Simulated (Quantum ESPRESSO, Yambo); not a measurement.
# A GW chain in Yambo: MoSeS (2H monolayer (Janus)), part 2 of 3

Aim: the G0W0 gap of MoSeS (2H monolayer (Janus)) on PBE with spin-orbit coupling, step by step.

Quantum ESPRESSO 7.5 and Yambo 5.3.0; PBE and many-body steps on it, plane waves. Known limits of the many-body steps: not at the basis limit.

So far. Step 3 (Ground state): The gap is direct, at (0.333, 0.333, 0.000).

### Step 4. Bands along the symmetry lines

Level of this step: DFT, PBE with spin-orbit coupling, plane waves, norm-conserving pseudopotentials (Quantum ESPRESSO).

The cheap functional maps the bands first; the places of the edges decide which points the dearer methods must see.

Input file pw.in:

```
&control
  calculation = 'bands'
  prefix = 'x'
  outdir = 'o'
  pseudo_dir = 'pseudo'
/
&system
  ibrav = 0
  nat = 3
  ntyp = 3
  ecutwfc = 104.0
  nbnd = 56
  force_symmorphic = .true.
  noncolin = .true.
  lspinorb = .true.
/
&electrons
  conv_thr = 1e-9
  electron_maxstep = 80
  diago_full_acc = .true.
  diago_thr_init = 5e-6
/
ATOMIC_SPECIES
  Mo 95.95 Mo.upf
  S 32.06 S.upf
  Se 78.971 Se.upf
CELL_PARAMETERS angstrom
  3.2520935078 0.0000000001 0.0000000000
  -1.6260467539 2.8163955932 0.0000000000
  0.0000000000 0.0000000000 16.0000000000
ATOMIC_POSITIONS crystal
  Mo 0.3333333333 0.6666666667 0.5036921170
  S 0.6666666667 0.3333333333 0.5991880264
  Se 0.6666666667 0.3333333333 0.3971198566
K_POINTS crystal
  25
  0.00000000 0.00000000 0.00000000 1
  0.06250000 0.00000000 0.00000000 1
  0.12500000 0.00000000 0.00000000 1
  0.18750000 0.00000000 0.00000000 1
  0.25000000 0.00000000 0.00000000 1
  0.31250000 0.00000000 0.00000000 1
  0.37500000 0.00000000 0.00000000 1
  0.43750000 0.00000000 0.00000000 1
  0.50000000 0.00000000 0.00000000 1
  0.47916667 0.04166667 0.00000000 1
  0.45833333 0.08333333 0.00000000 1
  0.43750000 0.12500000 0.00000000 1
  0.41666666 0.16666666 0.00000000 1
  0.39583333 0.20833333 0.00000000 1
  0.37500000 0.25000000 0.00000000 1
  0.35416666 0.29166666 0.00000000 1
  0.33333333 0.33333333 0.00000000 1
  0.29166666 0.29166666 0.00000000 1
  0.25000000 0.25000000 0.00000000 1
  0.20833333 0.20833333 0.00000000 1
  0.16666666 0.16666666 0.00000000 1
  0.12500000 0.12500000 0.00000000 1
  0.08333333 0.08333333 0.00000000 1
  0.04166667 0.04166667 0.00000000 1
  0.00000000 0.00000000 0.00000000 1
```

Run with:

```
$ OMP_NUM_THREADS=1 mpirun -n 8 pw.x -nk 8 -in pw.in > pw.out
```

Output:

```text
[banner, memory and clock lines left out]
Program PWSCF v.7.5 starts

     Atomic positions and unit cell read from directory:
     o/x.save/

     Message from routine setup:
     using ibrav=0 with symmetry is DISCOURAGED, use correct ibrav instead

     G-vector sticks info

     bravais-lattice index     =            0
     lattice parameter (alat)  =       6.1456  a.u.
     unit-cell volume          =     988.9476 (a.u.)^3
     number of atoms/cell      =            3
     number of atomic types    =            3
     number of electrons       =        44.00
     number of Kohn-Sham states=           56
     kinetic-energy cutoff     =     104.0000  Ry
     charge density cutoff     =     416.0000  Ry
     Exchange-correlation= PBE
                           (   1   4   3   4   0   0   0)
     Non magnetic calculation with spin-orbit

     celldm(1)=   6.145566  celldm(2)=   0.000000  celldm(3)=   0.000000
     celldm(4)=   0.000000  celldm(5)=   0.000000  celldm(6)=   0.000000

     crystal axes: (cart. coord. in units of alat)
               a(1) = (   1.000000   0.000000   0.000000 )
               a(2) = (  -0.500000   0.866025   0.000000 )
               a(3) = (   0.000000   0.000000   4.919908 )

     reciprocal axes: (cart. coord. in units 2 pi/alat)
               b(1) = (  1.000000  0.577350 -0.000000 )
               b(2) = ( -0.000000  1.154701  0.000000 )
               b(3) = (  0.000000 -0.000000  0.203256 )
     Pseudo is Norm-conserving + core correction, Zval = 14.0
     Generated using ONCVPSP code by D. R. Hamann
     Using radial grid of 1640 points, 10 beta functions with:
     Pseudo is Norm-conserving + core correction, Zval =  6.0
     Generated using ONCVPSP code by D. R. Hamann
     Using radial grid of 1146 points, 10 beta functions with:
     Pseudo is Norm-conserving + core correction, Zval = 24.0
     Generated using ONCVPSP code by D. R. Hamann
     Using radial grid of 1214 points, 10 beta functions with:
     Mo               14.00    95.95000     Mo( 1.00)
     S                 6.00    32.06000     S ( 1.00)
     Se               24.00    78.97100     Se( 1.00)

      6 Sym. Ops. (no inversion) found

   Cartesian axes

     site n.     atom                  positions (alat units)
         1        Mo     tau(   1) = (  -0.0000000   0.5773503   2.4781187  )
         2        S      tau(   2) = (   0.5000000   0.2886751   2.9479498  )
         3        Se     tau(   3) = (   0.5000000   0.2886751   1.9537931  )

     number of k points=    25
                       cart. coord. in units 2pi/alat
        k(    1) = (   0.0000000   0.0000000   0.0000000), wk =   0.0400000
        k(    2) = (   0.0625000   0.0360844   0.0000000), wk =   0.0400000
        k(    3) = (   0.1250000   0.0721688   0.0000000), wk =   0.0400000
[...]
[... 13 further rows ...]
        k(   24) = (   0.0416667   0.0721688   0.0000000), wk =   0.0400000
        k(   25) = (   0.0000000   0.0000000   0.0000000), wk =   0.0400000

     Dense  grid:   141473 G-vectors     FFT dimensions: (  40,  40, 200)

     The potential is recalculated from file :
     o/x.save/charge-density

     Starting wfcs are   54 randomized atomic wfcs +    2 random wfcs

     Band Structure Calculation

     End of band structure calculation

          k = 0.0000 0.0000 0.0000 ( 17583 PWs)   bands (ev):

  -206.4936-206.4936-149.9711-149.9711-144.1185-144.1185-144.0808-144.0808
   -59.6541 -59.6541 -46.7768 -46.7768 -46.7304 -46.7304 -45.8928 -45.8928
   -45.8531 -45.8531 -45.8330 -45.8330 -35.3990 -35.3990 -32.9620 -32.9620
   -32.8284 -32.8284 -13.0194 -13.0194 -11.7370 -11.7370  -4.2904  -4.2904
[...]
k = 0.0625 0.0361 0.0000 ( 17625 PWs)   bands (ev):

  -206.4936-206.4936-149.9711-149.9711-144.1185-144.1185-144.0808-144.0808
[...]
k = 0.1250 0.0722 0.0000 ( 17645 PWs)   bands (ev):

  -206.4936-206.4936-149.9711-149.9711-144.1186-144.1186-144.0808-144.0808
[...]
k = 0.0417 0.0722 0.0000 ( 17632 PWs)   bands (ev):

  -206.4936-206.4936-149.9711-149.9711-144.1185-144.1185-144.0808-144.0808
[...]
k = 0.0000 0.0000 0.0000 ( 17583 PWs)   bands (ev):

  -206.4936-206.4936-149.9711-149.9711-144.1185-144.1185-144.0808-144.0808
[...]
0.0290   0.0290   1.1605   1.1605   3.8950   3.8950   3.9954   3.9954
     4.1964   4.1964   4.3882   4.3882   5.7401   5.7401   6.5039   6.5039

     XML data file, pseudopotentials, collected wavefunctions
```

It took 37 s on 8 MPI ranks of Arm Neoverse V2, shared host; peak memory 2.4 GiB.

This step gave:

```yaml
gap: 1.472 eV
k_of_the_valence_top: 0.3333, 0.3333, 0
k_of_the_conduction_bottom: 0.3333, 0.3333, 0
least_direct_gap: 1.472 eV
```

The gap is 1.472 eV, as in the run before at this level.

Electronic bands along the path, in eV, zero at the top of the highest filled band:

```csv
point,band 41,band 42,band 43,band 44,band 45,band 46,band 47,band 48
Γ,-1.21,-1.21,-0.07,-0.07,2.66,2.66,2.76,2.76
halfway,-1.41,-1.41,-0.72,-0.71,1.84,1.87,2.24,2.25
M,-0.85,-0.85,-0.68,-0.68,1.98,1.98,2.42,2.42
halfway,-1.94,-1.93,-0.39,-0.26,1.86,1.90,2.63,2.76
K,-2.18,-2.16,-0.17,0.00,1.47,1.49,2.75,2.77
halfway,-1.29,-1.17,-0.70,-0.63,1.65,1.66,2.20,2.25
Γ,-1.21,-1.21,-0.07,-0.07,2.66,2.66,2.76,2.76
```

### Step 5. Empty states on the mesh, 9×9×1 mesh, 102 bands

The sums over transitions need many empty states on a uniform mesh; this step solves for them.

Input file pw.in:

```
&control
  calculation = 'nscf'
  prefix = 'x'
  outdir = 'o'
  pseudo_dir = 'pseudo'
/
&system
  ibrav = 0
  nat = 3
  ntyp = 3
  ecutwfc = 104.0
  nbnd = 102
  force_symmorphic = .true.
  noncolin = .true.
  lspinorb = .true.
/
&electrons
  conv_thr = 1e-9
  electron_maxstep = 80
  diago_full_acc = .true.
  diago_thr_init = 5e-6
/
ATOMIC_SPECIES
  Mo 95.95 Mo.upf
  S 32.06 S.upf
  Se 78.971 Se.upf
CELL_PARAMETERS angstrom
  3.2520935078 0.0000000001 0.0000000000
  -1.6260467539 2.8163955932 0.0000000000
  0.0000000000 0.0000000000 16.0000000000
ATOMIC_POSITIONS crystal
  Mo 0.3333333333 0.6666666667 0.5036921170
  S 0.6666666667 0.3333333333 0.5991880264
  Se 0.6666666667 0.3333333333 0.3971198566
K_POINTS automatic
  9 9 1 0 0 0
```

Run with:

```
$ OMP_NUM_THREADS=1 mpirun -n 8 pw.x -nk 4 -in pw.in > pw.out
```

Output:

```text
[banner, memory and clock lines left out]
Program PWSCF v.7.5 starts

     Atomic positions and unit cell read from directory:
     o/x.save/

     Message from routine setup:
     using ibrav=0 with symmetry is DISCOURAGED, use correct ibrav instead

     bravais-lattice index     =            0
     lattice parameter (alat)  =       6.1456  a.u.
     unit-cell volume          =     988.9476 (a.u.)^3
     number of atoms/cell      =            3
     number of atomic types    =            3
     number of electrons       =        44.00
     number of Kohn-Sham states=          102
     kinetic-energy cutoff     =     104.0000  Ry
     charge density cutoff     =     416.0000  Ry
     Exchange-correlation= PBE
                           (   1   4   3   4   0   0   0)
     Non magnetic calculation with spin-orbit

     celldm(1)=   6.145566  celldm(2)=   0.000000  celldm(3)=   0.000000
     celldm(4)=   0.000000  celldm(5)=   0.000000  celldm(6)=   0.000000

     crystal axes: (cart. coord. in units of alat)
               a(1) = (   1.000000   0.000000   0.000000 )
               a(2) = (  -0.500000   0.866025   0.000000 )
               a(3) = (   0.000000   0.000000   4.919908 )

     reciprocal axes: (cart. coord. in units 2 pi/alat)
               b(1) = (  1.000000  0.577350 -0.000000 )
               b(2) = ( -0.000000  1.154701  0.000000 )
               b(3) = (  0.000000 -0.000000  0.203256 )
     Pseudo is Norm-conserving + core correction, Zval = 14.0
     Generated using ONCVPSP code by D. R. Hamann
     Using radial grid of 1640 points, 10 beta functions with:
     Pseudo is Norm-conserving + core correction, Zval =  6.0
     Generated using ONCVPSP code by D. R. Hamann
     Using radial grid of 1146 points, 10 beta functions with:
     Pseudo is Norm-conserving + core correction, Zval = 24.0
     Generated using ONCVPSP code by D. R. Hamann
     Using radial grid of 1214 points, 10 beta functions with:
     Mo               14.00    95.95000     Mo( 1.00)
     S                 6.00    32.06000     S ( 1.00)
     Se               24.00    78.97100     Se( 1.00)

      6 Sym. Ops. (no inversion) found

   Cartesian axes

     site n.     atom                  positions (alat units)
         1        Mo     tau(   1) = (  -0.0000000   0.5773503   2.4781187  )
         2        S      tau(   2) = (   0.5000000   0.2886751   2.9479498  )
         3        Se     tau(   3) = (   0.5000000   0.2886751   1.9537931  )

     number of k points=    12
                       cart. coord. in units 2pi/alat
        k(    1) = (   0.0000000   0.0000000   0.0000000), wk =   0.0123457
        k(    2) = (  -0.0000000   0.1283001   0.0000000), wk =   0.0740741
        k(    3) = (  -0.0000000   0.2566001   0.0000000), wk =   0.0740741
[...]
k(   11) = (   0.2222222   0.5132002   0.0000000), wk =   0.1481481
        k(   12) = (   0.3333333   0.5773503   0.0000000), wk =   0.0246914

     Dense  grid:   141473 G-vectors     FFT dimensions: (  40,  40, 200)

     The potential is recalculated from file :
     o/x.save/charge-density

     Starting wfcs are   54 randomized atomic wfcs +   48 random wfcs

     Band Structure Calculation

     End of band structure calculation

          k = 0.0000 0.0000 0.0000 ( 17583 PWs)   bands (ev):

  -206.4936-206.4936-149.9711-149.9711-144.1185-144.1185-144.0808-144.0808
   -59.6541 -59.6541 -46.7768 -46.7768 -46.7304 -46.7304 -45.8928 -45.8928
   -45.8531 -45.8531 -45.8330 -45.8330 -35.3990 -35.3990 -32.9620 -32.9620
   -32.8284 -32.8284 -13.0194 -13.0194 -11.7370 -11.7370  -4.2904  -4.2904
[...]
21.5126  21.5126  22.2371  22.2371  22.3403  22.3403

          k =-0.0000 0.1283 0.0000 ( 17639 PWs)   bands (ev):

  -206.4936-206.4936-149.9711-149.9711-144.1185-144.1185-144.0808-144.0808
[...]
21.0623  21.0820  21.3107  21.3160  21.5382  21.5835

          k =-0.0000 0.2566 0.0000 ( 17651 PWs)   bands (ev):

  -206.4936-206.4936-149.9711-149.9711-144.1186-144.1186-144.0808-144.0808
[...]
15.7758  15.7769  15.8098  15.8170  17.3535  17.3562  17.7872  17.7883
    18.0829  18.0963  18.3526  18.3574  19.1770  19.1889  20.0702  20.0731
    20.8494  20.8509  20.9499  20.9526  21.2847  21.2868

          k =-0.0000 0.3849 0.0000 ( 17715 PWs)   bands (ev):

     [... further k-points ...]

     highest occupied, lowest unoccupied level (ev):     1.2343    2.7061

     XML data file, pseudopotentials, collected wavefunctions
```

Run time: 46 s. Hardware: 8 MPI ranks; peak memory 1.9 GiB.

Numbers from this step:

| Item | Value |
| --- | --- |
| gap | 1.472 eV |
| k of the valence top | 0.3333, 0.3333, 0 |
| k of the conduction bottom | 0.3333, 0.3333, 0 |
| least direct gap | 1.472 eV |
| k points computed | 12 |
| lowest point of the top converged band, above the valence top | 17.58 eV |

On this mesh the gap is 1.472 eV.

### Step 6. Conversion and set-up

This step: Yambo 5.3.0; conversion and set-up on PBE with spin-orbit coupling, plane waves, norm-conserving pseudopotentials.

The states are converted to the many-body program's format and the q mesh is built.

Run with:

```
$ (cd o/x.save; p2y > p2y.log; mv SAVE ../..); yambo > setup.log
```

Output:

```text
 Yambo, version 5.3.0

 [02] CORE Variables Setup
 =========================

  [02.01] Unit cells
  ==================

  Cell kind             :  HCP
  Atoms in the cell     :  Mo  S  Se
  number of Mo atoms    :  1
  number of S  atoms    :  1
  number of Se atoms    :  1

  List of atomic masses
  Mass of Mo    :  95.95000
  Mass of S     :  32.06000
  Mass of Se    :  78.97100

  List of atomic coordinates    : [cc]
  Mo1       : -0.30728E-09   3.5481       15.229      order 1
  S1       :   3.07278   1.77407  18.11682  order 2
  Se1       :   3.07278   1.77407  12.00716  order 3

  Alat factors          :   6.14557   5.32222  30.23562 [a.u.]
  Direct lattice volume :  988.9476 [a.u.]
  Direct lattice vectors:  A[ 1 ]  A[ 2 ]  A[ 3 ]
   A[ 1 ]:   1.0000      0.35506E-10   0.0000      [iru]
    6.1456      0.18897E-09   0.0000      [cc]
   A[ 2 ]: -0.500000  1.000000  0.000000  [iru]
  -3.072783  5.322216  0.000000  [cc]
   A[ 3 ]:  0.000000  0.000000  1.000000  [iru]
    0.00000   0.00000  30.23562  [cc]

  Recip. lattice volume :  0.250822 [a.u.]
  Recip. lattice vectors:  B[ 1 ]  B[ 2 ]  B[ 3 ]
   B[ 1 ]:  1.000000  0.500000  0.000000  [iku]
   1.022393  0.590279 -0.000000  [cc]
   B[ 2 ]: -0.35506E-10   1.0000       0.0000      [iku]
  -0.36301E-10   1.1806       0.0000      [cc]
   B[ 3 ]:  0.000000  0.000000  1.000000  [iku]
   0.000000 -0.000000  0.207807  [cc]

  [02.02] Symmetries
  ==================

  Inversion symmetry    : yes
  Spatial inversion     : no
  Inversion index       :   7
  K-space Time-reversal : yes
  Magnetic symmetries   : no
  Time-reversal derived K-space symmetries:   7  12
  Group table correct   : yes
  Symmetries units      :  [cc]

   [S  1]:   1.0000     -0.17280E-26   0.0000     -0.29032E-17   1.0000       0.0000       0.0000       0.0000       1.0000
   [S  2]: -0.500000  0.866025  0.000000 -0.866025 -0.500000  0.000000  0.000000  0.000000  1.000000
   [S  3]: -0.500000 -0.866025  0.000000  0.866025 -0.500000  0.000000  0.000000  0.000000  1.000000
   [S  4]:  -1.0000     -0.61499E-10   0.0000     -0.16398E-15   1.0000       0.0000       0.0000       0.0000       1.0000
   [S  5]:  0.500000  0.866025  0.000000  0.866025 -0.500000  0.000000  0.000000  0.000000  1.000000
   [S  6]:  0.500000 -0.866025  0.000000 -0.866025 -0.500000  0.000000  0.000000  0.000000  1.000000
   [S* 7]:  -1.0000      0.17280E-26  -0.0000      0.29032E-17  -1.0000      -0.0000      -0.0000      -0.0000      -1.0000
   [S* 8]:  0.500000 -0.866025 -0.000000  0.866025  0.500000 -0.000000 -0.000000 -0.000000 -1.000000
   [S* 9]:  0.500000  0.866025 -0.000000 -0.866025  0.500000 -0.000000 -0.000000 -0.000000 -1.000000
   [S*10]:   1.0000      0.61499E-10  -0.0000      0.16398E-15  -1.0000      -0.0000      -0.0000      -0.0000      -1.0000
   [S*11]: -0.500000 -0.866025 -0.000000 -0.866025  0.500000 -0.000000 -0.000000 -0.000000 -1.000000
[...]
WF components:  17639
  K [ 3]         [rlu]: -0.68093E-27  0.22222       0.0000
         WF components:  17651
[...]
K [ 8]         [rlu]:  0.111111  0.333333  0.000000
[...]
K [ 9]         [rlu]:  0.111111  0.444444  0.000000
[...]
K [10]         [rlu]:  0.222222  0.222222  0.000000
[...]
K [11]         [rlu]:  0.222222  0.333333  0.000000
         WF components:  17748
  K [12]         [rlu]:  0.333333  0.333333  0.000000
         WF components:  17754

  [02.05] Energies & Occupations
  ==============================

  [X] === General ===
  [X] Electronic Temperature                        :  0.000000  0.000000 [eV K]
  [X] Bosonic    Temperature                        :  0.000000  0.000000 [eV K]
  [X] Finite Temperature mode                       : no
  [X] El. density                                   :  0.30025E+24 [cm-3]
  [X] Fermi Level                                   :  1.234250 [eV]

  [X] === Gaps and Widths ===
  [X] Conduction Band Min                           :  1.471802 [eV]
  [X] Valence Band Max                              :  0.000000 [eV]
  [X] Filled Bands                                  :   44
  [X] Empty Bands                                   :   45  102
  [X] Direct Gap                                    :  1.471802 [eV]
  [X] Direct Gap localized at k                     :  12
  [X] Indirect Gap                                  :  1.471802 [eV]
  [X] Indirect Gap between kpts                     :  12  12
  [X] Last valence band width                       :  0.950794 [eV]
  [X] 1st conduction band width                     :  1.188953 [eV]

  E @ K [ 1]:  [eV]
  -207.7278 -207.7278 -151.2053 -151.2053 -145.3528 -145.3528 -145.3150 -145.3150
[...]
occ @ K [ 1]
[...]
E @ K [ 2]:  [eV]
[...]
occ @ K [ 2]
[...]
E @ K [ 3]:  [eV]
[...]
occ @ K [ 3]
[...]
E @ K [ 8]:  [eV]
[...]
occ @ K [ 8]
[...]
E @ K [ 9]:  [eV]
[...]
occ @ K [ 9]
[...]
E @ K [10]:  [eV]
[...]
occ @ K [10]
[...]
E @ K [11]:  [eV]
[...]
occ @ K [11]
[...]
E @ K [12]:  [eV]
[...]
occ @ K [12]
[...]
0.000000  0.000000  0.000000  0.000000  0.000000  0.000000  0.000000  0.000000
   0.000000  0.000000  0.000000  0.000000  0.000000  0.000000  0.000000  0.000000

 [03] Transferred momenta grid and indexing
 ==========================================

 IBZ Q-points                                      :  12
 BZ  Q-points                                      :   81

 K/Q-points units:
 rlu = crystal or reduced units; cc = cartesian coordinates; iku = interal k-units

 Q [ 1]         [rlu]:  0.000000  0.000000  0.000000
 Q [ 2]         [rlu]: -0.37248E-18  0.11111       0.0000
 Q [ 3]         [rlu]: -0.74497E-18  0.22222       0.0000
[...]
Q [ 8]         [rlu]:  0.111111  0.333333  0.000000
 Q [ 9]         [rlu]:  0.111111  0.444444  0.000000
 Q [10]         [rlu]:  0.222222  0.222222  0.000000
 Q [11]         [rlu]:  0.222222  0.333333  0.000000
 Q [12]         [rlu]:  0.333333  0.333333  0.000000

  [03.01] X indexes
  =================

   [03.01.01] Sigma indexes
   ========================

 [06] Game Over & Game summary
```

(Continued in part 3 of 3.)

[Paths, hosts, dates, memory and timing lines, banners, echoed tables and standing remarks are left out of the program output.]

[Logs are printed without paths, hosts, clocks, repeated set-up lines and the standing remarks that a program may print on its own settings, such as how far it seeks lower states.]

[Runs of the session that timed out or met a known fault of the program may be left out.]

[Hosts, paths, dates, database ids (printed as entryN), source tags and the programs' standing remarks are cut or masked in the printed files.]
